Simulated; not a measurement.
# Lattice dynamics of LaH3 (model cell, started as ReO3 type)

Aim: the vibrations of LaH3 (model cell, started as ReO3 type), their spectra, and whether the structure is stable.

Calculated with an electronic-structure code; DFT PBE, scalar-relativistic, plane waves, PAW.

The structure was built from a prototype and need not be the compound's stable phase.

## 1. The starting structure

The structure is cubic, space group Pm-3m (No. 221). The conventional cell has a = 4.714 Å, b = 4.714 Å, c = 4.714 Å, α = 90.00°, β = 90.00°, γ = 90.00°. Nearest to La lie 6 H at 2.36 Å. Nearest to H lie 2 La at 2.36 Å. Farther neighbours are not listed.

## 2. Relaxation

The cell and atoms are relaxed, since residual forces and stress would shift the frequencies.

File input.yaml:

```yaml
crystal:
  lattice:
    - [4.7142, 0.0, 0.0]
    - [0.0, 4.7142, 0.0]
    - [0.0, 0.0, 4.7142]
  atoms:
    - { symbol: La, position: [0.0, 0.0, 0.0] }
    - { symbol: H, position: [0.5, 0.0, 0.0] }
    - { symbol: H, position: [0.0, 0.5, 0.0] }
    - { symbol: H, position: [0.0, 0.0, 0.5] }
kpoints:
  mp_grid: { grid: [6, 6, 6] }
hamiltonian:
  xc: pbe
scf:
  occupations: { method: gaussian, width: 0.02 }
output:
  forces: true
  stress: true
  eigenvalues: true
  write_density: true
  write_potential: true
  elf: true
  volumetric_format: npy
relax:
  adjacent_minimum: "off"
  f_tol: 0.005
  max_steps: 80
  cell: { stress_tol: 0.05 }
```

Command:

```bash
dft run input.yaml --threads 4 --pin off --max-ram 7168MiB --backend cpu --events-out ev --progress --plain --runs-dir out
```

Numbers of over 12 decimals in the logs are rounded to 6 here.

Log:

```text
Engine: dft, aarch64-unknown-linux-gnu
Pseudopotentials: kind: paw
Pseudopotential: La, paw, valence charge 11, recommended cutoff 420 eV (normal), La.paw
Pseudopotential: H, paw, valence charge 1, recommended cutoff 420 eV (normal), H.paw
Functional definition: PBE
  parameter kappa = 0.804
  parameter beta = 0.066725
  exchange = pbe_x(kappa = kappa, mu = beta*pi^2/3)
  correlation = pbe_c(beta = beta)
Crystal: 4 atoms, lattice volume = 104.767 Å³
Basis set: ecut = 420 eV, 2103 PW (Γ), exchange–correlation on 64×64×64 points (8 copies of the dense FFT grid, shifted against one another)
Bands: 11, of which v1, the nominal top of the filled ones, is band 7 counted from 1 (6 counted from 0)
Symmetry: 48 space group operations
Space group: Pm-3m (ITA 221), of the structure as read, at distance tolerance 4.7e-5 Å
k-points: 20 of 216
Non-local potential: La, projectors of the file, l = 0: 3, l = 1: 2, l = 2: 2, l = 3: 3
Non-local potential: H, projectors of the file, l = 0: 2, l = 1: 1
PAW form: soft (Blöchl's): semilocal exchange-correlation on the pseudo side does not see the compensation charge
PAW one-centre angular grid: La, 590 points (default); XC on 64 Gauss nodes
PAW one-centre angular grid: H, 110 points (default); XC on 64 Gauss nodes
Initial density: superposition of atomic densities (neutral atoms: chi_scale 0, normalization atom), corrected by the library's trained network
Initial wavefunctions: pseudopotential atomic-orbital guess
Functional: x = pbe(κ = 0.804, μ = 0.219515), c = pbe(β = 0.066725)
SCF iter   1: F=—  HF=-6298.210416 eV  |F-HF|=—  |Δ(HF+E_count)|=         —  Δρ=6.62e-3  dr2=5.21e-2  ethr=1.77e-3  ⟨swp⟩=4.0  Hψ=1125  notcnv=0
preconditioner: auto → Resta (q_TF=auto, 1.951 Å⁻¹)  ε∞=5.2  [insulator: Δε(μ)=2.400 eV  Ē_g=4.339 eV  σ=0.020 eV  W_gap=1.00  n_scr=18 (ndim 8)  ℏωp=8.9 eV  f_vac=0.157  D(μ)=0.00/eV (n_scr^D=0)  ε∞_Penn≈5.2  vacuum switching on, ρ_ref=1.4e-3 e/Å³]
SCF iter   2: F=—  HF=-6298.198116 eV  |F-HF|=—  |Δ(HF+E_count)|=   1.23e-2  Δρ=2.47e-3  dr2=8.94e-3  ethr=3.72e-4  ⟨swp⟩=3.8  Hψ=595  notcnv=0
SCF iter   3: F=—  HF=-6298.198173 eV  |F-HF|=—  |Δ(HF+E_count)|=   5.67e-5  Δρ=7.66e-4  dr2=1.59e-3  ethr=6.39e-5  ⟨swp⟩=2.6  Hψ=370  notcnv=0
SCF iter   4: F=—  HF=-6298.198096 eV  |F-HF|=—  |Δ(HF+E_count)|=   7.69e-5  Δρ=1.66e-4  dr2=7.08e-5  ethr=1.14e-5  ⟨swp⟩=2.0  Hψ=360  notcnv=0
SCF iter   5: F=—  HF=-6298.198275 eV  |F-HF|=—  |Δ(HF+E_count)|=   1.79e-4  Δρ=6.07e-5  dr2=4.16e-6  ethr=5.06e-7  ⟨swp⟩=2.0  Hψ=360  notcnv=0
SCF iter   6: F=—  HF=-6298.198286 eV  |F-HF|=—  |Δ(HF+E_count)|=   1.08e-5  Δρ=1.06e-5  dr2=2.57e-7  ethr=2.97e-8  ⟨swp⟩=2.5  Hψ=336  notcnv=0
SCF iter   7: F=-6298.198287 eV  HF=-6298.198287 eV  |F-HF|=4.17e-8  |Δ(HF+E_count)|=   9.37e-7  Δρ=2.80e-6  dr2=7.76e-9  ethr=7.14e-10  ⟨swp⟩=10.5  Hψ=1647  notcnv=0
SCF 1 converged in 7 iterations: F = -6298.198287 eV  dr2 = 7.76e-9
  greatest PAW one-centre occupation: 0.973 electrons in one spin orbital (limit 2), on the La atom at site 0 (counted from 0), in its partial waves of l = 0
relax step   1: F+E_penalty+E_count = -6298.19828681 eV  Δ(F+E_penalty+E_count) = +0.000e0 eV  max|allowed force component| = 8.638e-31 eV/Å  Δτ_max = 0.0000 Å  P = -1.357 GPa  Ω = 104.767 Å³  (7 SCF iters, dr2 threshold 1.00e-7 eV, accepted)
Crystal: 4 atoms, lattice volume = 97.234 Å³
Basis set: ecut = 420 eV, 1935 PW (Γ), exchange–correlation on 64×64×64 points (8 copies of the dense FFT grid, shifted against one another)
Initial density: handed on by an earlier stage of this run
Initial wavefunctions: those handed on with the density
iter 1 solved again at ethr=2.35e-4 eV; its pass at ethr=3.10e-3 eV (dr2=3.28e-2 eV) is discarded
SCF iter   1: F=—  HF=-6298.228544 eV  |F-HF|=—  |Δ(HF+E_count)|=         —  Δρ=5.04e-3  dr2=3.35e-2  ethr=2.35e-4  ⟨swp⟩=1.0  Hψ=2247  notcnv=0
preconditioner: auto → Resta (q_TF=auto, 1.975 Å⁻¹)  ε∞=5.5  [insulator: Δε(μ)=2.215 eV  Ē_g=4.356 eV  σ=0.020 eV  W_gap=1.00  n_scr=18 (ndim 8)  ℏωp=9.2 eV  f_vac=0.132  D(μ)=0.00/eV (n_scr^D=0)  ε∞_Penn≈5.5]
SCF iter   2: F=—  HF=-6298.221490 eV  |F-HF|=—  |Δ(HF+E_count)|=   7.05e-3  Δρ=2.38e-3  dr2=1.12e-2  ethr=2.35e-4  ⟨swp⟩=1.6  Hψ=232  notcnv=0
SCF iter   3: F=—  HF=-6298.219634 eV  |F-HF|=—  |Δ(HF+E_count)|=   1.86e-3  Δρ=5.45e-4  dr2=9.16e-4  ethr=8.00e-5  ⟨swp⟩=2.6  Hψ=364  notcnv=0
SCF iter   4: F=—  HF=-6298.220431 eV  |F-HF|=—  |Δ(HF+E_count)|=   7.97e-4  Δρ=2.06e-4  dr2=9.96e-5  ethr=6.54e-6  ⟨swp⟩=2.1  Hψ=363  notcnv=0
SCF iter   5: F=—  HF=-6298.220751 eV  |F-HF|=—  |Δ(HF+E_count)|=   3.20e-4  Δρ=5.77e-5  dr2=6.03e-6  ethr=7.11e-7  ⟨swp⟩=2.0  Hψ=327  notcnv=0
SCF iter   6: F=-6298.220803 eV  HF=-6298.220802 eV  |F-HF|=1.70e-6  |Δ(HF+E_count)|=   5.06e-5  Δρ=1.27e-5  dr2=2.09e-7  ethr=2.86e-9  ⟨swp⟩=9.7  Hψ=1926  notcnv=0
SCF 2 converged in 6 iterations: F = -6298.220803 eV  dr2 = 2.09e-7
relax step   2: F+E_penalty+E_count = -6298.22080320 eV  Δ(F+E_penalty+E_count) = -2.252e-2 eV  max|allowed force component| = 2.144e-31 eV/Å  Δτ_max = 0.0000 Å  P = +0.624 GPa  Ω = 97.234 Å³  energy of the carried Pulay correction = +2.566e-3 eV  (6 SCF iters, dr2 threshold 4.00e-7 eV, accepted)
Crystal: 4 atoms, lattice volume = 99.487 Å³
iter 1 solved again at ethr=2.64e-5 eV; its pass at ethr=3.10e-3 eV (dr2=3.70e-3 eV) is discarded
SCF iter   1: F=—  HF=-6298.224916 eV  |F-HF|=—  |Δ(HF+E_count)|=         —  Δρ=1.58e-3  dr2=3.49e-3  ethr=2.64e-5  ⟨swp⟩=1.4  Hψ=2172  notcnv=0
preconditioner: auto → Resta (q_TF=auto, 1.968 Å⁻¹)  ε∞=5.6  [insulator: Δε(μ)=2.178 eV  Ē_g=4.241 eV  σ=0.020 eV  W_gap=1.00  n_scr=18 (ndim 8)  ℏωp=9.1 eV  f_vac=0.202  D(μ)=0.00/eV (n_scr^D=0)  ε∞_Penn≈5.6]
SCF iter   2: F=—  HF=-6298.224178 eV  |F-HF|=—  |Δ(HF+E_count)|=   7.38e-4  Δρ=7.75e-4  dr2=1.22e-3  ethr=2.50e-5  ⟨swp⟩=1.9  Hψ=270  notcnv=0
SCF iter   3: F=—  HF=-6298.223923 eV  |F-HF|=—  |Δ(HF+E_count)|=   2.55e-4  Δρ=1.71e-4  dr2=8.88e-5  ethr=8.69e-6  ⟨swp⟩=2.0  Hψ=369  notcnv=0
SCF iter   4: F=—  HF=-6298.223997 eV  |F-HF|=—  |Δ(HF+E_count)|=   7.34e-5  Δρ=5.39e-5  dr2=6.59e-6  ethr=6.34e-7  ⟨swp⟩=2.1  Hψ=317  notcnv=0
SCF iter   5: F=—  HF=-6298.224009 eV  |F-HF|=—  |Δ(HF+E_count)|=   1.19e-5  Δρ=1.78e-5  dr2=4.74e-7  ethr=4.71e-8  ⟨swp⟩=2.8  Hψ=339  notcnv=0
SCF iter   6: F=-6298.224011 eV  HF=-6298.224011 eV  |F-HF|=1.16e-7  |Δ(HF+E_count)|=   2.22e-6  Δρ=3.33e-6  dr2=1.03e-8  ethr=2.86e-9  ⟨swp⟩=11.4  Hψ=1847  notcnv=0
SCF 3 converged in 6 iterations: F = -6298.224011 eV  dr2 = 1.03e-8
relax step   3: F+E_penalty+E_count = -6298.22401091 eV  Δ(F+E_penalty+E_count) = -3.208e-3 eV  max|allowed force component| = 2.181e-31 eV/Å  Δτ_max = 0.0000 Å  P = -0.043 GPa  Ω = 99.487 Å³  energy of the carried Pulay correction = +1.779e-3 eV  (6 SCF iters, dr2 threshold 4.00e-7 eV, accepted)
[...]
relax step   4: F+E_penalty+E_count = -6298.22242222 eV  Δ(F+E_penalty+E_count) = +1.589e-3 eV  max|allowed force component| = 2.769e-31 eV/Å  Δτ_max = 0.0000 Å  P = -0.054 GPa  Ω = 99.487 Å³  stress off target by 5.43e-2 GPa  SCF on the basis re-selected at this cell (its energy is not comparable with the rows above)  (5 SCF iters)
[...]
relax step   5: F+E_penalty+E_count = -6298.22252130 eV  Δ(F+E_penalty+E_count) = -9.908e-5 eV  max|allowed force component| = 2.877e-31 eV/Å  Δτ_max = 0.0000 Å  P = -0.002 GPa  Ω = 99.300 Å³  energy of the carried Pulay correction = +6.630e-5 eV  (5 SCF iters, dr2 threshold 7.38e-9 eV, accepted)
iter 1 solved again at ethr=1.20e-7 eV; its pass at ethr=3.10e-3 eV (dr2=1.67e-5 eV) is discarded
SCF iter   1: F=—  HF=-6298.222421 eV  |F-HF|=—  |Δ(HF+E_count)|=         —  Δρ=3.83e-6  dr2=5.74e-9  ethr=1.20e-7  ⟨swp⟩=3.0  Hψ=1849  notcnv=0
eigensolver tolerance schedule: the retry pair's looser diagonalisation over-reported the residual by 2914.00 of it (diagonalisation noise at 0.13 of the residual, at the tolerance the schedule requests for it); recorded, not acted on — ethr = c·dr2/N_el stays at c = 1.0e-1
preconditioner: auto → Resta (q_TF=auto, 1.968 Å⁻¹)  ε∞=5.6  [insulator: Δε(μ)=2.198 eV  Ē_g=4.257 eV  σ=0.020 eV  W_gap=1.00  n_scr=18 (ndim 8)  ℏωp=9.1 eV  f_vac=0.182  D(μ)=0.00/eV (n_scr^D=0)  ε∞_Penn≈5.6]
SCF iter   2: F=—  HF=-6298.222455 eV  |F-HF|=—  |Δ(HF+E_count)|=   3.41e-5  Δρ=2.07e-6  dr2=2.57e-9  ethr=4.10e-11  ⟨swp⟩=3.1  Hψ=457  notcnv=0
SCF iter   3: F=—  HF=-6298.222455 eV  |F-HF|=—  |Δ(HF+E_count)|=   1.57e-8  Δρ=5.28e-7  dr2=4.36e-10  ethr=1.84e-11  ⟨swp⟩=2.0  Hψ=280  notcnv=0
SCF iter   4: F=—  HF=-6298.222455 eV  |F-HF|=—  |Δ(HF+E_count)|=   2.09e-9  Δρ=3.73e-7  dr2=9.00e-11  ethr=3.11e-12  ⟨swp⟩=2.0  Hψ=280  notcnv=0
SCF iter   5: F=-6298.222455 eV  HF=-6298.222455 eV  |F-HF|=1.00e-11  |Δ(HF+E_count)|=  2.76e-10  Δρ=5.00e-8  dr2=7.07e-12  ethr=1.00e-12  ⟨swp⟩=5.9  Hψ=896  notcnv=0
SCF 6 converged in 5 iterations: F = -6298.222455 eV  dr2 = 7.07e-12
relax step   6: F+E_penalty+E_count = -6298.22245486 eV  Δ(F+E_penalty+E_count) = +6.644e-5 eV  max|allowed force component| = 2.189e-31 eV/Å  Δτ_max = 0.0000 Å  P = -0.002 GPa  Ω = 99.300 Å³  stress off target by 1.95e-3 GPa  SCF on the basis re-selected at this cell (its energy is not comparable with the rows above)  (5 SCF iters)
basis re-selected at this cell: Δ(F+E_penalty+E_count) = +6.644e-5 eV, ΔP = -0.000 GPa vs the last step (what re-selecting the basis moved, of the pressure what is left beyond the Pulay correction that the steps carried, after the strain that the cell walked since its last selection, with what the two solves' SCF thresholds leave and, on support functions, any second-order correction that the steps lacked; it is no m [...]
SCF converged after 5 iterations
Free energy (F): -6298.222455 eV
Harris-Foulkes:  -6298.222455 eV  (|F-HF|=1.00e-11)
Internal energy: -6298.222455 eV  (E = F + TS)
E sigma→0 (E₀):  -6298.222455 eV
Fermi energy:    1.864377 eV
--- Per-component energies (eV) ---
  E_band       = -150.417560
  E_kinetic    = 229.222196
  E_local      = -731.432604  (includes V_loc(G=0)·N_el)
  E_nonlocal   = 101.064322
  E_hartree    = 248.620310
  E_xc         = -164.525311
  E_vxc        = -179.672803  (∫ρ·V_xc dr)
  E_paw        = -5418.874098  (= ΣΔE_a)
  E_vpaw       = -66.835506  (= ΣTr[D̂ρ^β])
  E_aug_tail   = -0.003717  (compensation charges beyond the density's cutoff)
  E_ewald      = -562.293553
  E_smearing   = -0.000000  (= −TS)
  E_closure    = 0.000000  (closes the sum)
  Σ components = -6298.222455   (vs F -6298.222455, Δ=0.00e0)
--- Forces (eV/Å), atoms counted from 1 ---
  atom   1  La    -0.00000000     0.00000000    -0.00000000
  atom   2  H     -0.00000000     0.00000000     0.00000000
  atom   3  H     -0.00000000     0.00000000     0.00000000
  atom   4  H     -0.00000000    -0.00000000     0.00000000
  max |Σ_I F_I| component: 3.08e-31 eV/Å
--- Stress (GPa, compression-positive) ---
       -0.001948       0.000000      -0.000000
        0.000000      -0.001948       0.000000
       -0.000000       0.000000      -0.001948
  P = ⅓ Tr σ = -0.0019 GPa (-0.019 kbar)
--- Band table (eV; the first three rows and the last of 20) ---
  k-point 0: bands = [... 3 lower, -14.3196, -1.8631, -1.2082, -1.2082, 3.9842, 3.9842, 3.9842, 4.0054]
  k-point 1: bands = [... 3 lower, -14.3176, -1.7179, -1.1895, -0.9364, 3.9709, 3.9726, 3.9900, 3.9900]
  k-point 2: bands = [... 3 lower, -14.3136, -1.5430, -1.1511, -0.1189, 3.9006, 3.9428, 3.9966, 3.9966]
  k-point 19: bands = [... 3 lower, -14.4901, 0.7652, 0.7652, 0.7652, 3.3175, 3.3175, 3.3175, 3.9519]
--- Relaxed structure (4 steps of the walk, 4 accepted, 2 SCFs on fresh bases) ---
  F+E_penalty+E_count = -6298.22245486 eV   max|allowed force component| = 2.189e-31 eV/Å   (the final SCF, on the basis selected at the relaxed cell)
  cell:  # Å, volume = 99.2995 Å³
    - [4.630725, 0, 0]
    - [0, 4.630725, 0]
    - [0, 0, 4.630725]
  atoms:
    - { symbol: La, position: [0, 0, 0] }
    - { symbol: H, position: [0.5, 0, 0] }
    - { symbol: H, position: [0, 0.5, 0] }
    - { symbol: H, position: [0, 0, 0.5] }
```

Elapsed: 2.7 s, on 4 threads of Arm Neoverse V2, shared host; peak memory 0.38 GiB; 9.2 s of CPU time.

Step by step:

```
step  energy less that of the first step (eV)  largest force component (eV/Å)  pressure (GPa)  volume (Å³)
   1                                   0.0000                          0.0000           -1.36       104.77
   2                                  -0.0225                          0.0000            0.62        97.23
   3                                  -0.0257                          0.0000           -0.04        99.49
  4*                                  -0.0241                          0.0000           -0.05        99.49
   5                                  -0.0242                          0.0000            0.00        99.30
  6*                                  -0.0242                          0.0000            0.00        99.30
```

Relaxation steps marked * repeat the geometry before them on a plane-wave basis chosen anew for their cell, so energy and pressure can jump there.

Forces are held to the 48 operations that the run works with; a distortion that breaks them can't arise in this run.

```
conventional cell, symmetrised  before  after  change
                         a (Å)   4.714  4.631  -1.8 %
                         b (Å)   4.714  4.631  -1.8 %
                         c (Å)   4.714  4.631  -1.8 %
              volume (Å³/atom)   26.19  24.82  -5.2 %
```

Final coordinates:

```xyz
4
Lattice="4.6307 0.0000 0.0000 0.0000 4.6307 0.0000 0.0000 0.0000 4.6307" Properties=species:S:1:pos:R:3 pbc="T T T"
La    0.0000    0.0000    0.0000
H     2.3154    0.0000    0.0000
H     0.0000    2.3154    0.0000
H     0.0000    0.0000    2.3154
```

Numbers from this step:

| Property | Result |
| --- | --- |
| pressure | -0.001948 GPa |
| gap on the k-mesh | 2.198 eV |
| volume per atom | 24.82 Å³ |
| direct gap on mesh | 2.331 eV |

ELF in the ac plane at fractional y = 0.000, with atoms of La and H within 0.2 Å of it. It is the smooth field of the valence electrons, not physical close to the nuclei.

Ten even steps from '0' (0.09 × 1e-1) to '9' (9.99 × 1e-1), each cell a mean:
```
15863899963773
78732799941587
76410489720257
43100145200023
87630000001478
99983000015999
99994000017999
99861000003799
54210012100134
54200278510135
87621699831478
47853899952786
04864899964771
```
Columns run along a (4.6 Å), rows up along c (4.6 Å). Atoms in or near the plane, at fractional coordinates: La at (0.00, 0.00), H at (0.50, 0.00), H at (0.00, 0.50).

Valence density in the ac plane at fractional y = 0.000, with atoms of La and H within 0.2 Å of it. It is the smooth field of the valence electrons, not physical close to the nuclei.

Ten even steps from '_' (0.0 e/Å³) to '@' (1.6 e/Å³), each cell a mean:
```
@@@@%%--..::==++--..::++@@@@
@@%%++..__........__..--**@@
++--..________________..::==
::..____________________....
::..____________________..::
**--..__________________..==
@@==..__________________::++
--::____________________..::
....______________________..
--::..__________________..::
##**--..______..______::==##
@@@@##::....::--::....==%%@@
%%@@%%==..::**@@==::::**@@@@
```
Columns run along a (4.6 Å), rows up along c (4.6 Å). Atoms in or near the plane, at fractional coordinates: La at (0.00, 0.00), H at (0.50, 0.00), H at (0.00, 0.50).

Electrostatic potential energy in the ac plane at fractional y = 0.000, with atoms of La and H within 0.2 Å of it. With pseudopotentials it is smooth inside the atoms' cores, unlike the true potential.

Ten even steps from '_' (-43 eV) to '@' (6 eV), each cell a mean:
```
--__..**%%@@**==##@@##==__..
__..==##%%@@@@@@@@@@%%**::__
==++##%%@@@@@@@@@@@@%%##**++
%%%%%%@@@@@@@@@@@@@@@@@@%%%%
%%@@@@@@@@@@@@@@@@@@@@@@@@@@
--##@@@@@@@@@@@@@@@@@@@@@@**
__**@@@@@@@@@@@@@@@@@@@@@@==
##@@@@@@@@@@@@@@@@@@@@@@@@%%
%%%%@@@@@@@@@@@@@@@@@@@@@@%%
**##%%%%@@@@@@@@@@@@@@%%##**
..--++##@@@@@@@@@@@@%%##==::
____::**%%@@%%##%%@@%%++____
**..__++%%%%--__**%%##--__--
```
Columns run along a (4.6 Å; values clipped at the 3rd and 97th percentile), rows up along c (4.6 Å). Atoms in or near the plane, at fractional coordinates: La at (0.00, 0.00), H at (0.50, 0.00), H at (0.00, 0.50).

In this step the volume went from 26.19 to 24.82 Å³/atom.

## 3. Relaxing to small forces for the phonons

Phonons need a cell at rest on their own settings, so the relaxation is repeated with tight tolerances on forces and stress on the k mesh and occupations of the first response run.

File input.yaml:

```yaml
crystal:
  lattice:
    - [4.6307254112, 0.0, 0.0]
    - [0.0, 4.6307254112, 0.0]
    - [0.0, 0.0, 4.6307254112]
  atoms:
    - { symbol: La, position: [0.0, 0.0, 0.0] }
    - { symbol: H, position: [0.5, 0.0, 0.0] }
    - { symbol: H, position: [0.0, 0.5, 0.0] }
    - { symbol: H, position: [0.0, 0.0, 0.5] }
kpoints:
  mp_grid: { grid: [8, 8, 8] }
hamiltonian:
  xc: pbe
scf:
  occupations: { method: fixed }
output:
  forces: true
  stress: true
  eigenvalues: true
relax:
  adjacent_minimum: "off"
  f_tol: 0.001
  max_steps: 60
  cell: { stress_tol: 0.01 }
```

Log:

```text
[...]
Crystal: 4 atoms, lattice volume = 99.300 Å³
Basis set: ecut = 420 eV, 1935 PW (Γ), exchange–correlation on 64×64×64 points (8 copies of the dense FFT grid, shifted against one another)
Bands: 11, of which v1, the nominal top of the filled ones, is band 7 counted from 1 (6 counted from 0)
Symmetry: 48 space group operations
[...]
k-points: 35 of 512
[...]
--- Relaxed structure (1 steps of the walk, 1 accepted, 1 SCFs on fresh bases) ---
[...]
cell:  # Å, volume = 99.2995 Å³
    - [4.6307254112, 0.0, 0.0]
    - [0.0, 4.6307254112, 0.0]
    - [0.0, 0.0, 4.6307254112]
  atoms:
    - { symbol: La, position: [0.0, 0.0, 0.0] }
    - { symbol: H, position: [0.5, 0.0, 0.0] }
    - { symbol: H, position: [0.0, 0.5, 0.0] }
    - { symbol: H, position: [0.0, 0.0, 0.5] }
[key lines of the parts left out:]
SCF converged after 6 iterations
Free energy (F): -6298.222835 eV
Fermi energy:    0.765091 eV
P = ⅓ Tr σ = -0.0038 GPa (-0.038 kbar)
```

The job ended after 1.4 s (4 threads; peak memory 0.39 GiB; 4.7 s of CPU time).

Little changed from the start: no atom moved by 0.005 Å and no cell edge by 0.1 %.

Numbers from this step:

```yaml
pressure: -0.003812 GPa
gap_on_the_k_mesh: 2.199 eV
```

The forces vanish by symmetry and the pressure is -0.004 GPa, within the tolerances set. The cell now holds 24.82 Å³/atom.

[end of part 1 of 3]

[Logs are printed without paths, hosts, clocks, repeated set-up lines and the standing remarks that a program may print on its own settings, such as how far it seeks lower states.]

[Hosts, paths, dates, database ids (printed as entryN), source tags and the programs' standing remarks are cut or masked in the printed files.]
